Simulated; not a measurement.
# VSe2 monolayer (1T): heat capacity C_V against temperature, fitted and tested on a withheld row

System: VSe2 monolayer (1T), 1 V and 2 Se in the cell. Cell as run: a = 3.263, b = 3.263, c = 29.927 Å, angles 90.0, 90.0, 120.0°, 3 atoms. From the study “VSe2 monolayer (1T): from the cell to its phonons”.

Method: DFT PBEsol, scalar-relativistic, plane waves, PAW. Settings shared by all rows: cutoff 420 eV, 20×20×1 k-mesh, 4×4×1 q-mesh, Gaussian occupations, smearing width 0.15 eV, collinear spin, starting moments 0.38 0 0 μB. The run is spin-polarised, with a total moment of 0.37 μB a cell (absolute 0.48). Values taken over the cell's volume include its vacuum. The program's warnings: eigensolver not converged and symmetry narrowed by fft grid. The ferromagnetic order comes from parallel starting moments and need not be the ground state. In a sheet or slab the interpolated bending branch near Γ is rough, since the rotational sum rule isn't imposed. A phonon run warned that its eigensolver left some bands unconverged in a pass. The starting cell was built on a prototype and not taken from a measurement. These are harmonic frequencies at zero temperature: anharmonic shifts, linewidths and thermal expansion are left out.

Harmonic thermodynamic functions per atom, from the density of states. Interpolated from a 4×4×1 q mesh.

Computed values, one withheld:

```
temperature (K)  heat capacity C_V (J/mol-atom/K)
              0                              0.00
            100                             15.52
            200                             21.67
            300                                 ?
            400                             24.02
            500                             24.34
            600                             24.52
            700                             24.63
            800                             24.70
            900                             24.74
           1000                             24.78
```

Q: Fit the rows given and predict the heat capacity C_V at temperature = 300 K.

**Law.** At high temperature the harmonic heat capacity approaches 3R as C_V = 3R (1 − Θ²/20T² + b/T⁴), a parabola in 1/T², with Θ the second-moment Debye temperature. Only rows above 0.85 × 3R are used. In symbols, C_V = c0 + c1 w + c2 w², w = 10⁴/T², with heat capacity C_V in J/mol-atom/K.

**Fit.** Least squares on 8 rows gives c0 = 24.9303, c1 = -15.0524 and c2 = 8.0444.

```
temperature (K)         w  computed     fit  computed − fit
            200      0.25     21.67  21.670           0.000
            400    0.0625     24.02  24.021          -0.001
            500      0.04     24.34  24.341          -0.001
            600  0.027778     24.52  24.518           0.002
            700  0.020408     24.63  24.626           0.004
            800  0.015625     24.70  24.697           0.003
            900  0.012346     24.74  24.746          -0.006
           1000      0.01     24.78  24.781          -0.001
```

The intercept, 24.93, stands against 3R = 24.94 J/(mol K). From the linear term, Θ = √(−20 × 10⁴ c1 / c0) = 347 K.

**Prediction.** At temperature = 300 K, w = 0.11111, so the law predicts 23.357 J/mol-atom/K. The computed value is 23.37 J/mol-atom/K, 0.013 above the prediction (0.1 % of it). The row lies between fitted rows, so this is an interpolation. The miss is 4.8 times the rms residual of the fit, 0.003.

The run (DFPT phonons, PBEsol, spin-polarised, VSe2, 3 atoms, k-mesh 20×20×1, cutoff 420 eV, q-mesh 4×4×1) took 16 min on 8 threads of Arm Neoverse V2, shared host.

[Logs are printed without paths, hosts, clocks, repeated set-up lines and the standing remarks that a program may print on its own settings, such as how far it seeks lower states.]

[Hosts, paths, dates, database ids (printed as entryN), source tags and the programs' standing remarks are cut or masked in the printed files.]
